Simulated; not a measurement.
**La on W(110): change of the work function**

How does La on the hollow site change the work function of W(110) as the layer fills?

Calculated with an electronic-structure code; plane-wave DFT, PBE, built-in PAW.

Report form: the programs' logs are mostly left out.

## (1) Set-up

The cell holds 4 atoms: 4 W. Its edges and angles: a = 2.737 Å, b = 2.737 Å, c = 24.703 Å, α = 90.0°, β = 90.0°, γ = 70.5°. Vacuum lies along c.

## (2) The clean slab

The bare slab comes first, as the zero from which every change is counted. The two lowest layers are held at bulk places and the upper ones relax. The dipole correction removes the false field that a one-sided slab makes across the periodic vacuum, so each face gets a flat vacuum level of its own.

input.yaml reads:

```yaml
crystal:
  lattice:
    - [2.2344574285, -1.58, 0.0]
    - [2.2344574285, 1.58, 0.0]
    - [0.0, 0.0, 24.7033722856]
  atoms:
    - { symbol: W, position: [0.0, 0.0, 0.3643227287] }
    - { symbol: W, position: [0.5, 0.5, 0.4547742429] }
    - { symbol: W, position: [0.0, 0.0, 0.5452257571] }
    - { symbol: W, position: [0.5, 0.5, 0.6356772713] }
kpoints:
  mp_grid: { grid: [12, 12, 1] }
hamiltonian:
  xc: pbe
scf:
  occupations: { method: fermi_dirac, width: 0.1 }
  convergence: { dr2_threshold: 1.0e-08 }
efield:
  axis: 3
  dipole_correction: true
  ramp_position: 0.97
  ramp_width: 0.06
relax:
  f_tol: 0.02
  max_steps: 60
  constraints: [{ sites: [0, 1] }]
output:
  write_potential: true
  write_density: true
  volumetric_format: npy
```

Command:

```sh
dft run input.yaml --threads 4 --pin off --max-ram 16384MiB --backend cpu --events-out ev --progress --plain --runs-dir out
```

The job ended after 28 s (4 threads of Arm Neoverse V1, shared host; peak memory 0.58 GiB).

Step by step:

| step | energy less that of the first step (eV) | largest force component (eV/Å) |
| --- | --- | --- |
| 1 | 0.0000 | 0.6535 |
| 2 | 0.0440 | 1.3654 |
| 3 | -0.0126 | 0.0900 |
| 4 | -0.0130 | 0.0113 |

Relaxation step 2 was tried and not accepted.

The run keeps the 4 symmetry operations that it works with, so distortions that break them were not tested.

The atoms that moved most (Å):

| atom | dx | dy | dz | length |
| --- | --- | --- | --- | --- |
| W3 | 0.000 | 0.000 | 0.038 | 0.038 |

This step gave:

| Property | Result |
| --- | --- |
| energy at zero smearing | -41536.4168 eV |
| work function, upper face | 4.845 eV |
| work function, lower face | 4.899 eV |
| dipole along the normal | 0.002118 e·Å |
| step between the vacuum levels | -0.05428 eV |

Running mean over 2.234 Å of the planar mean; the ramp of the sawtooth is left out. Table of electron's electrostatic potential energy less the Fermi level by z:

| z (Å) | electron's electrostatic potential energy less the Fermi level (eV) |
| --- | --- |
| 4 | 4.90 |
| 5 | 4.89 |
| 6 | 4.75 |
| 7 | 3.30 |
| 8 | -5.75 |
| 9 | -12.2 |
| 10 | -12.6 |
| 11 | -12.7 |
| 12 | -12.5 |
| 13 | -12.6 |
| 14 | -13.0 |
| 15 | -12.9 |
| 16 | -11.5 |
| 17 | -2.27 |
| 18 | 4.06 |
| 19 | 4.78 |
| 20 | 4.84 |
| 21 | 4.84 |

The relaxation took 4 steps and lowered the energy by 0.013 eV; the largest force on the free atoms ends at 0.011 eV/Å.

The work function of the upper face is 4.84 eV.

## (3) Adsorbate added, k-mesh 4×4×1, coverage 0.111 ML

System of this step: LaW36 (La/W(110)). The cell holds 37 atoms: 36 W and 1 La. Its edges and angles: a = 8.210 Å, b = 8.210 Å, c = 28.183 Å, α = 90.0°, β = 90.0°, γ = 70.5°. Vacuum lies along c.

The clean slab as it ended is repeated in the plane and the adsorbate is set on one face; the cell's size fixes the coverage, and the k-mesh shrinks with it to keep the sampling density about even. Adsorbate and upper layers relax, since the dipole depends on the height.

input.yaml reads:

```yaml
crystal:
  lattice:
    - [6.7033722855, -4.74, 0.0]
    - [6.7033722855, 4.74, 0.0]
    - [0.0, 0.0, 28.1827310579]
  atoms:
    - { symbol: W, position: [0.0, 0.0, 0.3193444944] }
    - { symbol: W, position: [0.1666666667, 0.1666666667, 0.3986291253] }
    - { symbol: W, position: [0.0, 0.0, 0.4792577648] }
    - { symbol: W, position: [0.1666666667, 0.1666666667, 0.5570418831] }
    - { symbol: W, position: [0.0, 0.3333333333, 0.3193444944] }
    - { symbol: W, position: [0.1666666667, 0.5, 0.3986291253] }
    - { symbol: W, position: [0.0, 0.3333333333, 0.4792577648] }
    - { symbol: W, position: [0.1666666667, 0.5, 0.5570418831] }
[... 25 atom lines left out ...]
    - { symbol: W, position: [0.8333333333, 0.8333333333, 0.3986291253] }
    - { symbol: W, position: [0.6666666667, 0.6666666667, 0.4792577648] }
    - { symbol: W, position: [0.8333333333, 0.8333333333, 0.5570418831] }
    - { symbol: La, position: [0.28, 0.28, 0.6806555056] }
kpoints:
  mp_grid: { grid: [4, 4, 1] }
hamiltonian:
  xc: pbe
scf:
  occupations: { method: fermi_dirac, width: 0.1 }
  convergence: { dr2_threshold: 1.0e-08 }
efield:
  axis: 3
  dipole_correction: true
  ramp_position: 0.97
  ramp_width: 0.06
relax:
  f_tol: 0.02
  max_steps: 60
  constraints:
    - { sites: [0, 1, 4, 5, 8, 9, 12, 13, 16, 17, 20, 21, 24, 25, 28, 29, 32, 33] }
output:
  write_potential: true
  write_density: true
  volumetric_format: npy
```

It took 33 min on 4 threads; peak memory 10 GiB.

The steps of the relaxation:

| step | energy less that of the first step (eV) | largest force component (eV/Å) |
| --- | --- | --- |
| 1 | 0.0000 | 2.7432 |
| 2 | -0.6669 | 2.9395 |
| 3 | -1.2789 | 2.8180 |
| 4 | -1.8125 | 2.2230 |
| 5 | -2.1573 | 1.0390 |
| 6 | -2.3214 | 0.3342 |
| 7 | -2.3564 | 0.4958 |
| 8 | -2.4011 | 0.4044 |
| 9 | -2.4381 | 0.0584 |
| 10 | -2.4394 | 0.0091 |

The run keeps the 2 symmetry operations that it works with, so distortions that break them were not tested.

The atoms that moved most (Å):

| atom | dx | dy | dz | length |
| --- | --- | --- | --- | --- |
| La37 | 0.711 | 0.000 | -1.025 | 1.247 |
| W8 | 0.000 | 0.033 | -0.009 | 0.034 |
| W16 | 0.000 | -0.033 | -0.009 | 0.034 |
| W4 | 0.018 | 0.000 | 0.026 | 0.032 |
| W20 | -0.018 | 0.000 | 0.026 | 0.032 |
| W28 | 0.016 | 0.000 | 0.023 | 0.028 |
| W12 | 0.016 | 0.000 | 0.023 | 0.028 |
| W19 | 0.000 | 0.000 | -0.027 | 0.027 |

The relaxed structure:

```cif
data_structure
_symmetry_space_group_name_H-M 'P 1'
_symmetry_Int_Tables_number 1
_cell_length_a 8.2099
_cell_length_b 8.2099
_cell_length_c 28.1827
_cell_angle_alpha 90.000
_cell_angle_beta 90.000
_cell_angle_gamma 70.529
_cell_volume 1790.96
loop_
_atom_site_label
_atom_site_type_symbol
_atom_site_fract_x
_atom_site_fract_y
_atom_site_fract_z
_atom_site_occupancy
W1 W 0.00000 0.00000 0.31934 1
W2 W 0.16667 0.16667 0.39863 1
W3 W 0.00034 0.00034 0.47946 1
W4 W 0.16802 0.16802 0.55797 1
W5 W 0.00000 0.33333 0.31934 1
W6 W 0.16667 0.50000 0.39863 1
W7 W 0.99899 0.33360 0.47897 1
W8 W 0.16325 0.50344 0.55674 1
W9 W 0.00000 0.66667 0.31934 1
W10 W 0.16667 0.83333 0.39863 1
W11 W 0.99979 0.66686 0.47921 1
W12 W 0.16785 0.83453 0.55784 1
W13 W 0.33333 0.00000 0.31934 1
W14 W 0.50000 0.16667 0.39863 1
W15 W 0.33360 0.99899 0.47897 1
W16 W 0.50344 0.16325 0.55674 1
W17 W 0.33333 0.33333 0.31934 1
W18 W 0.50000 0.50000 0.39863 1
W19 W 0.33333 0.33333 0.47829 1
W20 W 0.49864 0.49864 0.55796 1
W21 W 0.33333 0.66667 0.31934 1
W22 W 0.50000 0.83333 0.39863 1
W23 W 0.33304 0.66765 0.47897 1
W24 W 0.49872 0.83219 0.55782 1
W25 W 0.66667 0.00000 0.31934 1
W26 W 0.83333 0.16667 0.39863 1
W27 W 0.66686 0.99979 0.47921 1
W28 W 0.83453 0.16785 0.55784 1
W29 W 0.66667 0.33333 0.31934 1
W30 W 0.83333 0.50000 0.39863 1
W31 W 0.66765 0.33304 0.47897 1
W32 W 0.83219 0.49872 0.55782 1
W33 W 0.66667 0.66667 0.31934 1
W34 W 0.83333 0.83333 0.39863 1
W35 W 0.66631 0.66631 0.47947 1
W36 W 0.83333 0.83333 0.55717 1
La37 La 0.33300 0.33300 0.64430 1
```

Numbers from this step:

- energy at zero smearing: -380079.2303 eV
- work function, upper face: 2.754 eV
- work function, lower face: 4.881 eV
- dipole along the normal: 0.7472 e·Å
- step between the vacuum levels: -2.128 eV

Running mean over 2.234 Å of the planar mean; the ramp of the sawtooth is left out. Table of electron's electrostatic potential energy less the Fermi level by z:

| z (Å) | electron's electrostatic potential energy less the Fermi level (eV) |
| --- | --- |
| 4 | 4.88 |
| 5 | 4.87 |
| 6 | 4.74 |
| 7 | 3.26 |
| 8 | -5.76 |
| 9 | -12.2 |
| 10 | -12.6 |
| 11 | -12.7 |
| 12 | -12.5 |
| 13 | -12.6 |
| 14 | -12.8 |
| 15 | -12.6 |
| 16 | -11.6 |
| 17 | -3.60 |
| 18 | 1.13 |
| 19 | 1.58 |
| 20 | 2.45 |
| 21 | 2.72 |
| 22 | 2.75 |
| 23 | 2.75 |
| 24 | 2.75 |
| 25 | 2.75 |

The relaxation took 10 steps and lowered the energy by 2.4 eV; the largest force on the free atoms ends at 0.0091 eV/Å.

The covered face has 2.75 eV, -2.09 eV against the clean one; the bare back face has moved by -0.02 eV, a measure of how thin the slab is.

## (4) Adsorbate added, k-mesh 6×6×1, coverage 0.25 ML

System of this step: LaW16 (La/W(110)). The cell holds 17 atoms: 16 W and 1 La. Cell: a = 5.473 Å, b = 5.473 Å, c = 28.183 Å, α = 90.0°, β = 90.0°, γ = 70.5°. Vacuum lies along c.

Another coverage, to see how the dipoles act on each other as their distance changes.

input.yaml reads:

```yaml
crystal:
  lattice:
    - [4.468914857, -3.16, 0.0]
    - [4.468914857, 3.16, 0.0]
    - [0.0, 0.0, 28.1827310579]
  atoms:
    - { symbol: W, position: [0.0, 0.0, 0.3193444944] }
    - { symbol: W, position: [0.25, 0.25, 0.3986291253] }
    - { symbol: W, position: [0.0, 0.0, 0.4792577648] }
    - { symbol: W, position: [0.25, 0.25, 0.5570418831] }
    - { symbol: W, position: [0.0, 0.5, 0.3193444944] }
    - { symbol: W, position: [0.25, 0.75, 0.3986291253] }
    - { symbol: W, position: [0.0, 0.5, 0.4792577648] }
    - { symbol: W, position: [0.25, 0.75, 0.5570418831] }
    - { symbol: W, position: [0.5, 0.0, 0.3193444944] }
    - { symbol: W, position: [0.75, 0.25, 0.3986291253] }
    - { symbol: W, position: [0.5, 0.0, 0.4792577648] }
    - { symbol: W, position: [0.75, 0.25, 0.5570418831] }
    - { symbol: W, position: [0.5, 0.5, 0.3193444944] }
    - { symbol: W, position: [0.75, 0.75, 0.3986291253] }
    - { symbol: W, position: [0.5, 0.5, 0.4792577648] }
    - { symbol: W, position: [0.75, 0.75, 0.5570418831] }
    - { symbol: La, position: [0.42, 0.42, 0.6806555056] }
kpoints:
  mp_grid: { grid: [6, 6, 1] }
hamiltonian:
  xc: pbe
scf:
  occupations: { method: fermi_dirac, width: 0.1 }
  convergence: { dr2_threshold: 1.0e-08 }
efield:
  axis: 3
  dipole_correction: true
  ramp_position: 0.97
  ramp_width: 0.06
relax:
  f_tol: 0.02
  max_steps: 60
  constraints: [{ sites: [0, 1, 4, 5, 8, 9, 12, 13] }]
output:
  dos: { projected: true, e_range: [-8, 4] }
  write_potential: true
  write_density: true
  volumetric_format: npy
  elf: true
```

Elapsed: 9.8 min, on 4 threads; peak memory 3.1 GiB; 38 min of CPU time.

The steps of the relaxation:

| step | energy less that of the first step (eV) | largest force component (eV/Å) |
| --- | --- | --- |
| 1 | 0.0000 | 2.1074 |
| 2 | -0.5179 | 2.3193 |
| 3 | -1.0075 | 2.3158 |
| 4 | -1.4530 | 1.9407 |
| 5 | -1.7630 | 0.9596 |
| 6 | -1.8886 | 0.4129 |
| 7 | -1.9570 | 0.1437 |
| 8 | -1.9819 | 0.0867 |
| 9 | -1.9892 | 0.0509 |
| 10 | -1.9897 | 0.0067 |

Forces are held to the 2 operations that the run works with; a distortion that breaks them can't arise in this run.

The atoms that moved most (Å):

| atom | dx | dy | dz | length |
| --- | --- | --- | --- | --- |
| La17 | 0.709 | 0.000 | -1.003 | 1.228 |
| W16 | -0.033 | 0.000 | 0.053 | 0.062 |
| W4 | 0.032 | 0.000 | 0.052 | 0.061 |
| W8 | -0.001 | 0.032 | 0.002 | 0.032 |
| W12 | -0.001 | -0.032 | 0.002 | 0.032 |
| W7 | 0.000 | 0.000 | -0.012 | 0.012 |
| W11 | 0.000 | 0.000 | -0.012 | 0.012 |
| W15 | 0.000 | 0.000 | -0.009 | 0.009 |

Final coordinates:

```xyz
17
Lattice="4.4689 -3.1600 0.0000 4.4689 3.1600 0.0000 0.0000 0.0000 28.1827" Properties=species:S:1:pos:R:3
W     0.0000    0.0000    9.0000
W     2.2345    0.0000   11.2345
W    -0.0004    0.0000   13.5064
W     2.2660    0.0000   15.7510
W     2.2345    1.5800    9.0000
W     4.4689    1.5800   11.2345
W     2.2342    1.5801   13.4953
W     4.4684    1.6121   15.7005
W     2.2345   -1.5800    9.0000
W     4.4689   -1.5800   11.2345
W     2.2342   -1.5801   13.4953
W     4.4684   -1.6121   15.7005
W     4.4689    0.0000    9.0000
W     6.7034    0.0000   11.2345
W     4.4688    0.0000   13.4982
W     6.6706    0.0000   15.7522
La    4.4626    0.0000   18.1800
```

Numbers from this step:

* energy at zero smearing: -172396.9210 eV
* work function, upper face: 2.334 eV
* work function, lower face: 4.885 eV
* dipole along the normal: 0.3981 e·Å
* step between the vacuum levels: -2.551 eV

Running mean over 2.234 Å of the planar mean; the ramp of the sawtooth is left out. Table of electron's electrostatic potential energy less the Fermi level by z:

z (Å), electron's electrostatic potential energy less the Fermi level (eV) and a bar from the least value:
```
        4        4.9 ##############################
        5        4.9 ##############################
        6        4.7 ##############################
        7        3.3 ###########################
        8       -5.8 ############
        9      -12.2 #
       10      -12.5 
       11      -12.7 
       12      -12.5 
       13      -12.5 
       14      -12.6 
       15      -12.5 
       16      -11.7 ##
       17       -5.1 #############
       18       -2.0 ##################
       19       -1.2 ####################
       20        1.3 ########################
       21        2.1 #########################
       22        2.3 ##########################
       23        2.3 ##########################
       24        2.3 ##########################
       25        2.3 ##########################
```

The density of states has structure finer than the step of the table below, so its rows give means over 0.2 eV, whole bins alone (the curve runs from -8 to 1.2 eV). Peaks (eV: height): -3.07: 37.0, -2.89: 33.0, -2.80: 28.4, -2.71: 30.6, -2.62: 29.6, -2.05: 28.9, -1.47: 28.1.

The density of states by energy, zero at the Fermi level; means over each step:

| energy (eV) | density of states (states/eV a cell) |
| --- | --- |
| -7.8 | 0.917 |
| -7.6 | 1.08 |
| -7.4 | 2.18 |
| -7.2 | 1.89 |
| -7.0 | 2.29 |
| -6.8 | 2.44 |
| -6.6 | 1.63 |
| -6.4 | 1.94 |
| -6.2 | 4.81 |
| -6.0 | 4.86 |
| -5.8 | 8.89 |
| -5.6 | 10.5 |
| -5.4 | 8.75 |
| -5.2 | 11.1 |
| -5.0 | 12.0 |
| -4.8 | 11.9 |
| -4.6 | 18.7 |
| -4.4 | 19.1 |
| -4.2 | 12.0 |
| -4.0 | 11.9 |
| -3.8 | 10.4 |
| -3.6 | 7.26 |
| -3.4 | 9.16 |
| -3.2 | 21.9 |
| -3.0 | 23.8 |
| -2.8 | 25.3 |
| -2.6 | 23.4 |
| -2.4 | 18.4 |
| -2.2 | 21.0 |
| -2.0 | 23.9 |
| -1.8 | 21.9 |
| -1.6 | 22.9 |
| -1.4 | 23.1 |
| -1.2 | 15.2 |
| -1.0 | 14.7 |
| -0.8 | 10.5 |
| -0.6 | 15.6 |
| -0.4 | 12.8 |
| -0.2 | 12.7 |
| 0.0 | 14.2 |
| 0.2 | 13.2 |
| 0.4 | 13.8 |
| 0.6 | 13.9 |
| 0.8 | 15.2 |
| 1.0 | 21.7 |

Projected DOS per atom over height of the atomic layer and energy from the Fermi level. Layers: W4 W4 W4 W4 La from below.

Ten even steps from '0' (0.00 states/eV) to '9' (4.67 states/eV), each cell a mean:
```
21129
21114
10014
10113
20012
21122
31232
32231
22220
33330
13310
11110
11110
22220
12110
01100
01100
00000
00000
00000
00000
00000
```
Columns: height of the atomic layer (Å) from 9 to 18.2; rows upwards: energy from the Fermi level (eV) from -7.96 to 1.15.

Valence density in the ca plane at fractional y = 0.499, with atoms of W and La within 0.2 Å of it. It is the smooth field of the valence electrons, not physical close to the nuclei.

Ten even steps from '0' (0.0 e/Å³) to '9' (5.0 e/Å³), each cell a mean:
```
99510000001599720000000000000000000000000000
65200000000256310000000000000000000000000000
11000000000011100000000000000000000000000000
00000000000000000000000000000000000000000000
11000000000011100000000001110000000000000000
65200000000256310000000122321000000000000000
99510000001599820000000123232000000000000000
89610000001699830000000132232000000000000000
98410000001389510000000123331000000000000000
32100000000123100000000012210000000000000000
10000000000000000000000000000000000000000000
10000000000001000000000000000000000000000000
33100000000133200000000000000000000000000000
98410000001489610000000000000000000000000000
89610000001698830000000000000000000000000000
```
Columns run along c (16.0 Å, from fractional 0.32 to 0.89 of the cell), rows up along a (5.5 Å). Atoms in or near the plane, at fractional coordinates: W at (0.32, 0.00), W at (0.48, 0.00), W at (0.32, 0.50), W at (0.48, 0.50), La at (0.65, 0.50).

Electrostatic potential energy in the ca plane at fractional y = 0.499, with atoms of W and La within 0.2 Å of it. With pseudopotentials it is smooth inside the atoms' cores, unlike the true potential.

Values in eV, 8 rows by 16 columns, each cell a mean:
```
-46  -2   4   1 -42 -24   5   6   9   8   8   8   8   9   9   9
 -5   5   2   5  -4   1   4   4   7   4   6   8   8   9   9   9
-15   3   2   4 -13  -4   4   5  -1 -20  -2   7   8   9   9   9
-53  -4   5   0 -49 -30   5   6 -16 -30 -17   6   8   9   9   9
-46  -2   4   1 -42 -24   5   6 -12 -35 -13   6   8   9   9   9
 -5   5   2   5  -4   1   4   4   3 -10   1   7   8   9   9   9
-15   3   2   4 -13  -4   4   4   8   6   7   8   8   9   9   9
-53  -4   5   0 -49 -30   5   7   9   9   8   8   8   9   9   9
```
Columns run along c (16.0 Å, from fractional 0.32 to 0.89 of the cell; values clipped at the 3rd and 97th percentile), rows up along a (5.5 Å). Atoms in or near the plane, at fractional coordinates: W at (0.32, 0.00), W at (0.48, 0.00), W at (0.32, 0.50), W at (0.48, 0.50), La at (0.65, 0.50).

ELF in the ca plane at fractional y = 0.499, with atoms of W and La within 0.2 Å of it. It is the smooth field of the valence electrons, not physical close to the nuclei.

Ten even steps from '0' (0.00) to '9' (0.84), each cell a mean:
```
46734544543765743544445443211111000000000000
77435433442477524543455542100011100000000000
43345444454334335444456521000011110000000000
44455444455444455444566422332111111000000000
44345444454344335444565358986311111000000000
77435433442477534444453589999521111100000000
46734544543764753544443783279631111100000000
13744544543842753544542771069731111100000000
78635534542677733544443697699631111100000000
65335434453355324444554479997421111100000000
43345444455433345444565335664211111000000000
43345444455433345444566421111111110000000000
65335434453356424544456531000011100000000000
77635534442677733544445542111111000000000000
13744544543842753554444443221111000000000000
```
Columns run along c (16.0 Å, from fractional 0.32 to 0.89 of the cell), rows up along a (5.5 Å). Atoms in or near the plane, at fractional coordinates: W at (0.32, 0.00), W at (0.48, 0.00), W at (0.32, 0.50), W at (0.48, 0.50), La at (0.65, 0.50).

The relaxation took 10 steps and lowered the energy by 2.0 eV; the largest force on the free atoms ends at 0.0067 eV/Å.

By hand: a sheet of dipoles makes a step −p/(ε₀A) in the electron's potential. With e/ε₀ = 180.95 V·Å, p = 0.3981 e·Å and A = 28.24 Å², that is −180.95 × (0.3981) / 28.24 = -2.551 eV, and the two vacuum levels of the run differ by -2.551 eV.

The covered face has 2.33 eV, -2.51 eV against the clean one; the bare back face has moved by -0.01 eV, a measure of how thin the slab is.

## (5) Work function against coverage

This step: plane-wave DFT, PBE, built-in PAW; work function against coverage.

The runs are now put side by side.

Numbers from this step:

```
work function of the clean face     : 4.845 eV
largest change of the work function : -2.510 eV
```

The work function of the covered face by coverage:

| coverage (adsorbates/nm²) | work function of the covered face (eV) |
| --- | --- |
| 0.00 | 4.84 |
| 1.57 | 2.75 |
| 3.54 | 2.33 |

The dipole per adsorbate comes from the change of the cell's dipole. Coverage, by row:

| coverage (1/nm²) | coverage (ML) | work function (eV) | change (eV) | dipole per adsorbate, positive end outwards (debye) | mean height of the added atoms over the highest substrate atom (Å) |
| --- | --- | --- | --- | --- | --- |
| 1.573 | 0.1111 | 2.754 | -2.091 | 3.498 | 2.433 |
| 3.541 | 0.25 | 2.334 | -2.51 | 1.871 | 2.428 |

## (6) Results

```json
{"work function of the clean face": "4.84 eV", "work function at 0.11 ML": "2.75 eV", "work function at 0.25 ML": "2.33 eV", "dipole per adsorbate at 0.11 ML, positive end outwards": "3.50 D"}
```

La lowers the work function of W(110) at the lowest coverage, by 2.09 eV: the adsorbate layer has its positive end outwards. The slab has 4 layers, at the tabulated experimental lattice constant, one starting site was run, and quantum-size effects of a slab this thin can reach one or two tenths of an eV. The main runs have no spin polarisation; a magnetic state could lie lower and would change these results.

[Logs are printed without paths, hosts, clocks, repeated set-up lines and the standing remarks that a program may print on its own settings, such as how far it seeks lower states.]

[Hosts, paths, dates, database ids (printed as entryN), source tags and the programs' standing remarks are cut or masked in the printed files.]

[Maps of the electrostatic potential energy from the program leave out the sawtooth potential of an applied field or a dipole correction, so their vacuum need not be flat; planar profiles and work functions include it.]
